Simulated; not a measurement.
## CdS (Hawleyite, F-43m): thermal expansion under pressure

How does compression alter the response of CdS (Hawleyite) to heat?

Calculated with an electronic-structure code; DFT RPBE, scalar-relativistic, plane waves, PAW.

Most raw output is cut from this account.

## 1. Set-up

The structure is cubic, space group F-43m (No. 216). The conventional cell has a = 5.833 Å, b = 5.833 Å, c = 5.833 Å, α = 90.00°, β = 90.00°, γ = 90.00°. Nearest to Cd lie 4 S at 2.53 Å. Nearest to S lie 4 Cd at 2.53 Å. Farther neighbours and most contacts between anions are not listed.

## 2. Probe on a coarse mesh

A cheap single point shows whether the cell is a metal or an insulator and how far it is from rest; that sets the k-mesh and the occupations of what follows.

input.yaml

```yaml
crystal:
  lattice:
    - [0.0, 2.9165, 2.9165]
    - [2.9165, 0.0, 2.9165]
    - [2.9165, 2.9165, 0.0]
  atoms:
    - { symbol: Cd, position: [0.0, 0.0, 0.0] }
    - { symbol: S, position: [0.25, 0.25, 0.25] }
kpoints:
  mp_grid: { grid: [6, 6, 6] }
hamiltonian:
  xc: rpbe
scf:
  occupations: { method: gaussian, width: 0.1 }
output:
  forces: true
  stress: true
  eigenvalues: true
```

Command:

```console
dft run input.yaml --threads 4 --pin off --max-ram 8192MiB --backend cpu --events-out ev --progress --plain --runs-dir out
```

The job ended after 0.47 s (4 threads of Arm Neoverse V2, shared host; peak memory 0.29 GiB).

Numbers from this step:

```yaml
pressure: 5.095 GPa
gap_on_the_k_mesh: 1.330 eV
volume_per_atom: 24.81 Å³
```

The start is under 5.1 GPa at this level and looks like an insulator or semiconductor on this mesh.

## 3. Relaxation

Phonons are second derivatives about a minimum, so cell and atoms are relaxed first, inside the symmetry of the start.

input.yaml, the sections that differ from step 2:

```yaml
kpoints:
  mp_grid: { grid: [8, 8, 8] }
scf:
  occupations: { method: gaussian, width: 0.02 }
output:
  forces: true
  stress: true
  eigenvalues: true
  write_density: true
  write_potential: true
  elf: true
  volumetric_format: npy
relax:
  adjacent_minimum: "off"
  f_tol: 0.005
  max_steps: 80
  cell: { stress_tol: 0.05 }
# crystal, hamiltonian: as in step 2
```

Run time: 3.3 s. Hardware: 4 threads; peak memory 0.35 GiB.

Step by step:

```csv
step,energy less that of the first step (eV),largest force component (eV/Å),pressure (GPa),volume (Å³)
1,0.0000,0.0000,5.09,49.62
2,-0.0657,0.0000,0.39,53.77
3,-0.0661,0.0000,0.06,54.15
4,-0.0661,0.0000,0.00,54.21
5*,-0.0671,0.0000,-0.01,54.21
```

Relaxation steps marked * repeat the geometry before them on a plane-wave basis chosen anew for their cell, so energy and pressure can jump there.

The run keeps the 24 symmetry operations that it works with, so distortions that break them were not tested.

```csv
"conventional cell, symmetrised",before,after,change
a (Å),5.833,6.008,+3.0 %
b (Å),5.833,6.008,+3.0 %
c (Å),5.833,6.008,+3.0 %
volume (Å³/atom),24.81,27.11,+9.3 %
```

Final coordinates:

```cif
data_structure
_symmetry_space_group_name_H-M 'P 1'
_symmetry_Int_Tables_number 1
_cell_length_a 4.2482
_cell_length_b 4.2482
_cell_length_c 4.2482
_cell_angle_alpha 60.000
_cell_angle_beta 60.000
_cell_angle_gamma 60.000
_cell_volume 54.21
loop_
_atom_site_label
_atom_site_type_symbol
_atom_site_fract_x
_atom_site_fract_y
_atom_site_fract_z
_atom_site_occupancy
Cd1 Cd 0.00000 0.00000 0.00000 1
S2 S 0.25000 0.25000 0.25000 1
```

This step gave:

| Property | Result |
| --- | --- |
| pressure | -0.009591 GPa |
| gap on the k-mesh | 1.135 eV |
| volume per atom | 27.11 Å³ |

ELF in the ac plane of a cell with a along [110], b along [-110] and c along [001] of the cube at fractional y = 0.000, with atoms of Cd and S within 0.2 Å of it. It is the smooth field of the valence electrons, not physical close to the nuclei.

Values, 9 rows by 16 columns, each cell a mean:
```
0.60 0.32 0.34 0.71 0.74 0.48 0.24 0.53 0.60 0.32 0.34 0.71 0.74 0.48 0.24 0.53
0.20 0.29 0.77 0.68 0.56 0.83 0.43 0.19 0.20 0.29 0.77 0.68 0.56 0.83 0.43 0.19
0.09 0.45 0.80 0.52 0.38 0.79 0.61 0.15 0.09 0.45 0.80 0.52 0.38 0.79 0.61 0.15
0.03 0.24 0.61 0.78 0.80 0.69 0.36 0.06 0.03 0.24 0.61 0.78 0.80 0.69 0.36 0.06
0.01 0.03 0.16 0.33 0.36 0.22 0.06 0.01 0.01 0.03 0.16 0.33 0.36 0.22 0.06 0.01
0.02 0.01 0.01 0.03 0.03 0.02 0.01 0.02 0.02 0.01 0.01 0.03 0.03 0.02 0.01 0.02
0.09 0.07 0.03 0.01 0.01 0.02 0.06 0.08 0.09 0.07 0.03 0.01 0.01 0.02 0.06 0.08
0.29 0.20 0.11 0.03 0.02 0.08 0.17 0.27 0.29 0.20 0.11 0.03 0.02 0.08 0.17 0.27
0.70 0.40 0.16 0.19 0.22 0.15 0.30 0.61 0.70 0.40 0.16 0.19 0.22 0.15 0.30 0.61
```
Columns run along a (8.5 Å), rows up along c (6.0 Å), edges of the conventional cell, whose origin can differ from the input's. Atoms in or near the plane, at fractional coordinates: Cd at (0.50, 0.00), Cd at (0.00, 0.00), S at (0.75, 0.75), S at (0.25, 0.75).

Electrostatic potential energy in the ac plane of a cell with a along [110], b along [-110] and c along [001] of the cube at fractional y = 0.000, with atoms of Cd and S within 0.2 Å of it. With pseudopotentials it is smooth inside the atoms' cores, unlike the true potential.

Ten even steps from '0' (-27 eV) to '9' (11 eV), each cell a mean:
```
024799998621024799998621
236875568743236875568743
678730016876678730016876
899710104899899710104899
999710005899999710005899
999852137999999852137999
999988789999999988789999
999999999999999999999999
999999999999999999999999
999999999999999999999999
999999999999999999999999
999999999999999999999999
889999999988889999999988
457999999864457999999864
125899998632125899998632
013799998520013799998520
```
Columns run along a (8.5 Å; values clipped at the 3rd and 97th percentile), rows up along c (6.0 Å), edges of the conventional cell, whose origin can differ from the input's. Atoms in or near the plane, at fractional coordinates: Cd at (0.50, 0.00), Cd at (0.00, 0.00), S at (0.75, 0.75), S at (0.25, 0.75).

Valence density in the ac plane of a cell with a along [110], b along [-110] and c along [001] of the cube at fractional y = 0.000, with atoms of Cd and S within 0.2 Å of it. It is the smooth field of the valence electrons, not physical close to the nuclei.

Ten steps, logarithmic in the rise over the least value, from '0' (0 e/Å³) to '9' (22 e/Å³), each cell a mean:
```
974111111268974111111268
652223322246652223322246
221233333212221233333212
001232133210001232133210
001233233100001233233100
000123332100000123332100
000012221000000012221000
000001100000000001100000
000000000000000000000000
000000000000000000000000
000000000000000000000000
000000000000000000000000
110000000001110000000001
431000000124431000000124
863100000257863100000257
984100001369984100001369
```
Columns run along a (8.5 Å), rows up along c (6.0 Å), edges of the conventional cell, whose origin can differ from the input's. Atoms in or near the plane, at fractional coordinates: Cd at (0.50, 0.00), Cd at (0.00, 0.00), S at (0.75, 0.75), S at (0.25, 0.75).

The relaxation ends with a pressure of -0.01 GPa.

## 4. A second relaxation

The relaxation is run once more from where the first one ended, as the script does after a large change of volume or of the gap, with mesh and occupations reviewed.

Edit input.yaml of step 3 so:

```diff
@@ -2,5 +2,5 @@
   lattice:
-    - [0.0, 2.9165, 2.9165]
-    - [2.9165, 0.0, 2.9165]
-    - [2.9165, 2.9165, 0.0]
+    - [0.0, 3.003914195, 3.003914195]
+    - [3.003914195, 0.0, 3.003914195]
+    - [3.003914195, 3.003914195, 0.0]
   atoms:
```

The job ended after 1.6 s (4 threads; peak memory 0.35 GiB).

Little changed from the start: no atom moved by 0.005 Å and no cell edge by 0.1 %.

Numbers from this step:

| Property | Result |
| --- | --- |
| pressure | -0.009586 GPa |

Valence density in the ac plane of a cell with a along [110], b along [-110] and c along [001] of the cube at fractional y = 0.000, with atoms of Cd and S within 0.2 Å of it. It is the smooth field of the valence electrons, not physical close to the nuclei.

Ten steps, logarithmic in the rise over the least value, from '_' (0 e/Å³) to '@' (22 e/Å³), each cell a mean:
```
@@##==............::**%%@@##==............::**%%
**++::::::----::::::==****++::::::----::::::==**
::::..::----------::..::::::..::----------::..::
____..::--::..----::..______..::--::..----::..__
____..::----::----..________..::----::----..____
______..::------::..__________..::------::..____
________..::::::..______________..::::::..______
__________....____________________....__________
________________________________________________
________________________________________________
________________________________________________
________________________________________________
....__________________......__________________..
==--..____________..::====--..____________..::==
%%**--..__________::++##%%**--..__________::++##
@@%%==..________..--**@@@@%%==..________..--**@@
```
Columns run along a (8.5 Å), rows up along c (6.0 Å), edges of the conventional cell, whose origin can differ from the input's. Atoms in or near the plane, at fractional coordinates: Cd at (0.50, 0.00), Cd at (0.00, 0.00), S at (0.75, 0.75), S at (0.25, 0.75).

ELF in the ac plane of a cell with a along [110], b along [-110] and c along [001] of the cube at fractional y = 0.000, with atoms of Cd and S within 0.2 Å of it. It is the smooth field of the valence electrons, not physical close to the nuclei.

Values, 9 rows by 16 columns, each cell a mean:
```
0.60 0.32 0.34 0.71 0.74 0.48 0.24 0.53 0.60 0.32 0.34 0.71 0.74 0.48 0.24 0.53
0.20 0.29 0.77 0.68 0.56 0.83 0.43 0.19 0.20 0.29 0.77 0.68 0.56 0.83 0.43 0.19
0.09 0.45 0.80 0.52 0.38 0.79 0.61 0.15 0.09 0.45 0.80 0.52 0.38 0.79 0.61 0.15
0.03 0.24 0.61 0.78 0.80 0.69 0.36 0.06 0.03 0.24 0.61 0.78 0.80 0.69 0.36 0.06
0.01 0.03 0.16 0.33 0.36 0.22 0.06 0.01 0.01 0.03 0.16 0.33 0.36 0.22 0.06 0.01
0.02 0.01 0.01 0.03 0.03 0.02 0.01 0.02 0.02 0.01 0.01 0.03 0.03 0.02 0.01 0.02
0.09 0.07 0.03 0.01 0.01 0.02 0.06 0.08 0.09 0.07 0.03 0.01 0.01 0.02 0.06 0.08
0.29 0.20 0.11 0.03 0.02 0.08 0.17 0.27 0.29 0.20 0.11 0.03 0.02 0.08 0.17 0.27
0.70 0.40 0.16 0.19 0.22 0.15 0.30 0.61 0.70 0.40 0.16 0.19 0.22 0.15 0.30 0.61
```
Columns run along a (8.5 Å), rows up along c (6.0 Å), edges of the conventional cell, whose origin can differ from the input's. Atoms in or near the plane, at fractional coordinates: Cd at (0.50, 0.00), Cd at (0.00, 0.00), S at (0.75, 0.75), S at (0.25, 0.75).

Electrostatic potential energy in the ac plane of a cell with a along [110], b along [-110] and c along [001] of the cube at fractional y = 0.000, with atoms of Cd and S within 0.2 Å of it. With pseudopotentials it is smooth inside the atoms' cores, unlike the true potential.

Ten even steps from '0' (-27 eV) to '9' (11 eV), each cell a mean:
```
024799998621024799998621
236875568743236875568743
678730016876678730016876
899710104899899710104899
999710005899999710005899
999852137999999852137999
999988789999999988789999
999999999999999999999999
999999999999999999999999
999999999999999999999999
999999999999999999999999
999999999999999999999999
889999999988889999999988
457999999864457999999864
125899998632125899998632
013799998520013799998520
```
Columns run along a (8.5 Å; values clipped at the 3rd and 97th percentile), rows up along c (6.0 Å), edges of the conventional cell, whose origin can differ from the input's. Atoms in or near the plane, at fractional coordinates: Cd at (0.50, 0.00), Cd at (0.00, 0.00), S at (0.75, 0.75), S at (0.25, 0.75).

## 5. Tight relaxation

The relaxation is repeated with tighter thresholds on force and stress, since phonons are sensitive to what is left; a change of mesh or smearing in the input moves the cell too.

input.yaml, the sections that differ from step 4:

```yaml
scf:
  occupations: { method: fixed }
output:
  forces: true
  stress: true
  eigenvalues: true
relax:
  adjacent_minimum: "off"
  f_tol: 0.001
  max_steps: 60
  cell: { stress_tol: 0.01 }
# crystal, kpoints, hamiltonian: as in step 4
```

The job ended after 1.4 s (4 threads; peak memory 0.34 GiB).

Little changed from the start: no atom moved by 0.005 Å and no cell edge by 0.1 %.

Numbers from this step:

```
pressure : -0.009590 GPa
```

The residual pressure is -0.0096 GPa, small enough for phonons.

## 6. A faulty attempt

This input was changed on purpose, to see how the program answers.

input.yaml, the sections that differ from step 5:

```yaml
scf:
  occupations: { method: fixed }
  max_iter: 100
output:
  eigenvalues: true
phonons:
  method: dfpt
  qmesh: [4, 4, 4]
  thermal_expansion: { tmax: 1000 }
# crystal, kpoints, hamiltonian: as in step 5
# relax: removed
```

Wall time 0.02 s (4 threads); peak memory 0.022 GiB.

The input was rejected at the start.

The program's message: “Error: YAML parse error: error: line 21 column 24: unknown field `tmax`, expected one of pressure
  --> <input>:21:24
   |
19 |   method: dfpt
20 |   qmesh: [4, 4, 4]
21 |   thermal_expansion: { tmax: …”

The fault put into the input: a key of another program.

## 7. Relaxation under pressure, pressure 2 GPa

The study at pressure needs a start near its own equilibrium, so the cell is first relaxed to that pressure.

input.yaml, the sections that differ from step 6:

```yaml
scf:
  occupations: { method: fixed }
output:
  forces: true
  stress: true
  eigenvalues: true
relax:
  adjacent_minimum: "off"
  f_tol: 0.001
  max_steps: 60
  cell: { stress_tol: 0.05, p_target: 2.0 }
# crystal, kpoints, hamiltonian: as in step 6
# phonons: removed
```

Elapsed: 2.6 s, on 4 threads; peak memory 0.34 GiB.

The steps of the relaxation:

```csv
step,energy less that of the first step (eV),largest force component (eV/Å),pressure (GPa),volume (Å³)
1,0.0000,0.0000,-0.01,54.21
2,0.0150,0.0000,2.25,51.90
3,0.0118,0.0000,1.98,52.15
4*,0.0123,0.0000,1.98,52.15
```

Relaxation steps marked * repeat the geometry before them on a plane-wave basis chosen anew for their cell, so energy and pressure can jump there.

The run keeps the 24 symmetry operations that it works with, so distortions that break them were not tested.

```csv
"conventional cell, symmetrised",before,after,change
a (Å),6.008,5.931,-1.3 %
b (Å),6.008,5.931,-1.3 %
c (Å),6.008,5.931,-1.3 %
volume (Å³/atom),27.11,26.07,-3.8 %
```

The relaxed structure:

```cif
data_structure
_symmetry_space_group_name_H-M 'P 1'
_symmetry_Int_Tables_number 1
_cell_length_a 4.1936
_cell_length_b 4.1936
_cell_length_c 4.1936
_cell_angle_alpha 60.000
_cell_angle_beta 60.000
_cell_angle_gamma 60.000
_cell_volume 52.15
loop_
_atom_site_label
_atom_site_type_symbol
_atom_site_fract_x
_atom_site_fract_y
_atom_site_fract_z
_atom_site_occupancy
Cd1 Cd 0.00000 0.00000 0.00000 1
S2 S 0.25000 0.25000 0.25000 1
```

Numbers from this step:

- pressure: 1.983 GPa
- gap on the k-mesh: 1.222 eV
- volume per atom: 26.07 Å³

The cell shrank by 3.8 % in volume.

## 8. Phonons on strained cells, pressure 2 GPa

The study relaxes the crystal at several strains, solves the phonons on some of them and minimises the free energy at each temperature (static energy, vibrations, the electrons in a metal, and PV under a set pressure); the q-mesh sets how far the force constants reach.

input.yaml

```yaml
crystal:
  lattice:
    - [0.0, 2.9652938646, 2.9652938646]
    - [2.9652938646, 0.0, 2.9652938646]
    - [2.9652938646, 2.9652938646, 0.0]
  atoms:
    - { symbol: Cd, position: [0.0, 0.0, 0.0] }
    - { symbol: S, position: [0.25, 0.25, 0.25] }
kpoints:
  mp_grid: { grid: [8, 8, 8] }
hamiltonian:
  xc: rpbe
scf:
  occupations: { method: fixed }
output:
  eigenvalues: true
phonons:
  method: dfpt
  qmesh: [4, 4, 4]
  temperatures: { t_max: 800.0, t_step: 50 }
  thermal_expansion: { pressure: 2.0 }
```

Elapsed: 11 min, on 4 threads; peak memory 1.4 GiB.

This step gave:

| Property | Result |
| --- | --- |
| pressure | 1.981 GPa |
| gap on the k-mesh | 1.223 eV |
| volume expansion coefficient at 298 K | 17.24 1e-6/K |
| C_P at 298 K | 23.39 J/mol-atom/K |
| entropy at 298 K | 37.28 J/mol-atom/K |
| isothermal bulk modulus at 298 K | 52.17 GPa |
| Grüneisen parameter at 298 K | 0.6093 |
| volume at 298 K | 26.24 Å³/atom |
| principal linear expansion coefficients at 298 K | 5.746, 5.746, 5.746 1e-6/K |

Strained cells of the study; zero-point energy where phonons were solved; the pressures are stresses at a fixed cutoff and can carry an offset from the finite basis. Expansion cells, by row:

```csv
cell,|a| (Å),|b| (Å),|c| (Å),V (Å³/atom),E - E_lowest (meV/atom),"pressure, compression positive (GPa)",gap (eV),zero-point energy (meV/atom)
1,4.194,4.194,4.194,26.07,5.984,1.963,1.223,-
2,4.227,4.227,4.227,26.7,0.736,0.696,1.169,-
3,4.16,4.16,4.16,25.46,16.25,3.371,1.275,-
4,4.193,4.193,4.193,26.07,6.019,1.969,1.223,30.84
5,4.214,4.214,4.214,26.46,2.152,1.159,1.19,30.26
6,4.204,4.204,4.204,26.26,3.888,1.567,1.207,30.55
7,4.224,4.224,4.224,26.65,1.001,0.8,1.174,29.98
8,4.152,4.152,4.152,25.3,19.72,3.755,1.289,-
9,4.173,4.173,4.173,25.68,11.85,2.833,1.256,-
10,4.24,4.24,4.24,26.94,0,0.258,1.149,-
```

Quasi-harmonic; a, b, c are the run's own cell vectors. Expansion, by row:

```csv
T (K),a (Å),b (Å),c (Å),alpha (deg),beta (deg),gamma (deg),cell volume (Å³/cell),alpha_a (1e-6/K),alpha_b (1e-6/K),alpha_c (1e-6/K),alpha_V (1e-6/K),C_P (J/mol-atom/K),C_V (J/mol-atom/K),S (J/mol-atom/K),B_T (GPa),B_S (GPa),Grueneisen,extrapolation,fit error (1e-6/K)
0,4.199,4.199,4.199,60,60,60,52.35,0,0,0,0,0,0,0,55.14,55.14,-,0,0
50,4.199,4.199,4.199,60,60,60,52.35,-1.7,-1.7,-1.7,-5.09,9.071,9.07,6.668,54.97,54.98,-0.487,0,0
100,4.199,4.199,4.199,60,60,60,52.34,1.13,1.13,1.13,3.4,15.7,15.7,15.12,54.53,54.53,0.186,0,0
150,4.199,4.199,4.199,60,60,60,52.36,3.31,3.31,3.31,9.94,19.61,19.6,22.31,53.97,54,0.432,0,0.01
200,4.2,4.2,4.2,60,60,60,52.39,4.54,4.54,4.54,13.61,21.63,21.6,28.26,53.37,53.45,0.531,0,0.01
250,4.201,4.201,4.201,60,60,60,52.43,5.27,5.27,5.27,15.81,22.75,22.69,33.22,52.76,52.88,0.58,0,0.01
298.1,4.202,4.202,4.202,60,60,60,52.47,5.75,5.75,5.75,17.24,23.39,23.32,37.28,52.17,52.34,0.609,0,0.02
300,4.202,4.202,4.202,60,60,60,52.47,5.76,5.76,5.76,17.28,23.41,23.34,37.43,52.15,52.31,0.61,0,0.02
350,4.204,4.204,4.204,60,60,60,52.52,6.12,6.12,6.12,18.37,23.84,23.75,41.07,51.54,51.75,0.63,0,0.02
400,4.205,4.205,4.205,60,60,60,52.57,6.41,6.41,6.41,19.24,24.14,24.02,44.28,50.93,51.18,0.646,0,0.02
450,4.206,4.206,4.206,60,60,60,52.62,6.66,6.66,6.66,19.98,24.35,24.21,47.13,50.32,50.61,0.658,0,0.02
500,4.208,4.208,4.208,60,60,60,52.68,6.88,6.88,6.88,20.64,24.51,24.34,49.71,49.71,50.05,0.668,0,0.02
550,4.209,4.209,4.209,60,60,60,52.73,7.09,7.09,7.09,21.26,24.64,24.45,52.05,49.1,49.49,0.678,0,0.01
600,4.211,4.211,4.211,60,60,60,52.79,7.28,7.28,7.28,21.84,24.75,24.53,54.2,48.5,48.94,0.686,0,0.01
650,4.212,4.212,4.212,60,60,60,52.85,7.47,7.47,7.47,22.41,24.84,24.59,56.18,47.9,48.39,0.695,0,0.02
700,4.214,4.214,4.214,60,60,60,52.91,7.66,7.66,7.66,22.97,24.92,24.64,58.03,47.31,47.84,0.703,0,0.03
750,4.215,4.215,4.215,60,60,60,52.97,7.84,7.84,7.84,23.52,24.99,24.68,59.75,46.72,47.3,0.71,0,0.05
800,4.217,4.217,4.217,60,60,60,53.03,8.02,8.02,8.02,24.07,25.05,24.71,61.36,46.13,46.77,0.718,0,0.07
```

Table of expansion coefficient by temperature; values in 1e-6/K:

```csv
temperature (K),volume,principal 1
0,0,0
50,-5.09,-1.7
100,3.4,1.13
150,9.94,3.31
200,13.6,4.54
250,15.8,5.27
298,17.2,5.75
300,17.3,5.76
350,18.4,6.12
400,19.2,6.41
450,20.0,6.66
500,20.6,6.88
550,21.3,7.09
600,21.8,7.28
650,22.4,7.47
700,23.0,7.66
750,23.5,7.84
800,24.1,8.02
```

At 298 K the volume expansion is 17.2 × 10⁻⁶/K and B_T is 52.2 GPa. The program raised the cutoff to 487.2 eV by itself: with no cutoff typed, the study takes about 1.16 times the default for its relaxations and scales it with the volume for the phonons.

(Part 1 of 2 ends here.)

[Logs are printed without paths, hosts, clocks, repeated set-up lines and the standing remarks that a program may print on its own settings, such as how far it seeks lower states.]

[Hosts, paths, dates, database ids (printed as entryN), source tags and the programs' standing remarks are cut or masked in the printed files.]

[A step with changed settings may run another functional than the one named; its input shows which.]
